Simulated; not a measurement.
# A MoS2/WS2 heterostructure: alignment and tunnelling, part 3 of 3

Aim: the band alignment of MoS2/WS2 and what a thin layer of the second crystal passes. The lead is MoS2 3R layers and the layer set into it WS2 3R layers, on a common net of side 3.17 Å (+0.0 % and +0.0 % against typed lattice constants near PBE's). Layer spacings come from each crystal relaxed along the normal on that net, and the joins take the mean spacing. The first steps treat the bulk crystals alone. r2SCAN has lattice constants of its own, so the true strain differs.

r2SCAN+D3(BJ) DFT, plane waves, PAW files (the session's first sound run).

So far. Step 10 (Aligning the bands): The valence offset is +0.16 eV. Inside the windows the averaged potential varies by 0.0045 eV at most, within the program's limit of 0.03 eV. By hand: the valence edge lies +6.024 eV from the mean potential in the first crystal and +6.085 eV in the second, and the means differ by +0.096 eV across the join, so the offset is (+6.085) − (+6.024) + (+0.096) = +0.157 eV. Step 12 (Relaxing the interfaces): The largest force component on a free atom ends at 0.0052 eV/Å.

## (13) T(E) with relaxed joins, stack MoS2 12 / WS2 9, barrier thickness 18.56 Å (continued)

One spin. Transmission, mean over the listed wavevectors against energy, zero at the Fermi level:

energy (eV), transmission, mean over the listed wavevectors and a bar:
```
    -2.00      0.352 #####################
    -1.82      0.000 
    -1.70      0.327 ####################
    -1.52      0.363 ######################
    -1.40      0.385 #######################
    -1.22      0.442 ###########################
    -1.04      0.496 ##############################
    -0.98      0.500 ##############################
    -0.92      0.490 #############################
    -0.74      0.411 #########################
    -0.62      0.393 ########################
    -0.44      0.000 
    -0.32      0.000 
    -0.14      0.000 
    -0.02      0.000 
     0.04      0.000 
     0.16      0.000 
     0.34      0.000 
     0.46      0.000 
     0.64      0.018 #
     0.82      0.159 ##########
     0.94      0.469 ############################
     1.00      0.475 #############################
     1.12      0.000 
     1.24      0.000 
     1.36      0.160 ##########
     1.42      0.126 ########
     1.54      0.003 
     1.72      0.000 
     1.90      0.006 
     1.96      0.431 ##########################
     2.02      0.000 
     2.20      0.000 
     2.32      0.000 
     2.50      0.000
```

At the listed wavevectors the lead's channels close after -0.56 eV and open again at +0.52 eV (grid energies). At +0.72 eV, 0.2 eV over the upper of these grid energies, the mean transmission is 0.051, and at -0.76 eV it is 0.42. In the worse lead the potential repeats within 3.4 meV, which the program lets pass.

## (14) Band offsets on the relaxed joins

This step: Band offsets by the line-up of averaged potentials, r2SCAN DFT, plane waves, PAW files.

The spacings at the joins set the interface dipole, so the alignment is repeated on the relaxed stack.

align.yaml reads:

```yaml
offset:
  left: { bulk: { run: MoS2.run }, window: [6.664, 14.865], period: 6.1468 }
  right: { bulk: { run: WS2.run }, window: [29.239, 35.43], period: 6.1917 }
  interface: { run: relaxed.run, axis: 3 }
```

The run is started by

```console
$ dft align-bands align.yaml -- --threads 4 --pin off
```

It took 0.06 s on 4 threads of AMD EPYC 9R45, shared host.

The valence offset is +0.16 eV. Inside the windows the averaged potential varies by 0.0045 eV at most, within the program's limit of 0.03 eV. By hand: the valence edge lies +6.024 eV from the mean potential in the first crystal and +6.085 eV in the second, and the means differ by +0.096 eV across the join, so the offset is (+6.085) − (+6.024) + (+0.096) = +0.157 eV.

## (15) A check of the settings: output.transmission.temperature = 150.0

This step: r2SCAN DFT, plane waves, PAW files; ballistic transmission by layer matching, the first crystal as both leads; changed: output.transmission.temperature = 150.0.

System of this step: MoS2 (12) / WS2 (3). The cell holds 15 atoms: 10 S, 4 Mo and 1 W. Cell: a = 3.170 Å, b = 3.170 Å, c = 30.833 Å, α = 92.9°, β = 87.1°, γ = 120.0°. Regions: 0: MoS2, 12 atoms (8 S and 4 Mo); 1: WS2, 3 atoms (2 S and 1 W). The structure's axis is c.

This run repeats an earlier one, its twin (the barrier run, MoS2 12 / WS2 3), with one setting changed (output.transmission.temperature; files written aside). It is meant to test how the leads' temperature enters. Where the input is shown as a difference, that is against the step before, not the twin.

input.yaml reads:

```yaml
crystal:
  lattice:
    - [3.17, 0.0, 0.0]
    - [-1.585, 2.74530053, 0.0]
    - [1.585, -0.9151001767, 30.7788002728]
  atoms:
    - { symbol: S, position: [0.3333333333, 0.6666666667, 0.0] }
    - { symbol: Mo, position: [-0.0168134999, 0.0168134999, 0.0504404997] }
    - { symbol: S, position: [0.2996969064, 0.7003030936, 0.1009092807] }
    - { symbol: S, position: [-0.066569462, 0.066569462, 0.199708386] }
    - { symbol: Mo, position: [0.5832837048, 0.4167162952, 0.2501488857] }
    - { symbol: S, position: [-0.1002058889, 0.1002058889, 0.3006176667] }
    - { symbol: S, position: [0.5335277427, 0.4664722573, 0.399416772] }
    - { symbol: Mo, position: [0.1833809095, 0.8166190905, 0.4498572716] }
    - { symbol: S, position: [0.4998913158, 0.5001086842, 0.5003260527] }
    - { symbol: S, position: [0.1336249474, 0.8663750526, 0.5991251579] }
    - { symbol: Mo, position: [-0.2165218859, 0.2165218859, 0.6495656576] }
    - { symbol: S, position: [0.0999885205, 0.9000114795, 0.7000344386] }
    - { symbol: S, position: [-0.2664496542, 0.2664496542, 0.7993489627] }
    - { symbol: W, position: [0.3833313673, 0.6166686327, 0.850005898] }
    - { symbol: S, position: [-0.300228492, 0.300228492, 0.900685476] }
kpoints:
  mp_grid: { grid: [12, 12, 1] }
scf:
  occupations: { method: fermi_dirac, width: 0.02585 }
  max_iter: 120
hamiltonian:
  xc: r2scan
output:
  eigenvalues: true
  transmission:
    leads: [[4, 7]]
    kpoints: [[0.0, 0.0], [0.1797, 0.1823]]
    e_range: [-2.0, 2.5]
    de: 0.06
    temperature: 150.0
  write_potential: true
  write_density: true
  volumetric_format: npy
```

The run is started by

```console
$ dft run input.yaml --threads 4 --pin off --max-ram 10240MiB --backend cpu --events-out ev --progress --plain --runs-dir out
```

Run time: 15 s. Hardware: 4 threads; peak memory 1.7 GiB.

This step gave:

| Quantity | Value |
| --- | --- |
| free energy | -39340.2003 eV |
| Fermi energy | 11.46 eV |
| potential step in the lower lead | 1.7 meV |

One spin. Table of transmission, mean over the listed wavevectors by energy, zero at the Fermi level:

```
energy (eV)  transmission, mean over the listed wavevectors
     -2.000                                           0.481
     -1.820                                               0
     -1.580                                           0.479
     -1.400                                           0.475
     -1.220                                           0.468
     -0.980                                           0.455
     -0.800                                           0.434
     -0.620                                           0.374
     -0.380                                               0
     -0.200                                               0
     -0.020                                               0
      0.220                                               0
      0.400                                               0
      0.580                                           0.178
      0.820                                           0.337
      0.880                                           0.343
      1.000                                           0.318
      1.180                                               0
      1.420                                           0.381
      1.600                                               0
      1.780                                         0.00144
      1.960                                          0.0639
      2.020                                         0.00820
      2.200                                               0
      2.380                                               0
```

The temperature enters the conductance and not T(E) itself. No conductance was computed here for it to change.

## (16) Summary of results

| Item | Value |
| --- | --- |
| valence-band offset (barrier less lead) | 0.157 eV |
| conduction-band offset (barrier less lead) | 0.295 eV |
| valence-band offset, relaxed joins | 0.157 eV |
| conduction-band offset, relaxed joins | 0.295 eV |

On joins as laid the valence offset is +0.16 eV and the conduction offset +0.30 eV. The gaps are staggered (type II): the layer blocks electrons and collects holes. The offsets join the lowest edges, whatever their valley, so carriers of one wavevector can meet a higher barrier. On relaxed joins the offsets are +0.16 and +0.30 eV, of the same type. r2SCAN still narrows gaps, if less than LDA and GGA do, and that error enters the offsets. The transmission is the mean over the listed wavevectors alone, without spin-orbit coupling.

[Logs are printed without paths, hosts, clocks, repeated set-up lines and the standing remarks that a program may print on its own settings, such as how far it seeks lower states.]

[Hosts, paths, dates, database ids (printed as entryN), source tags and the programs' standing remarks are cut or masked in the printed files.]
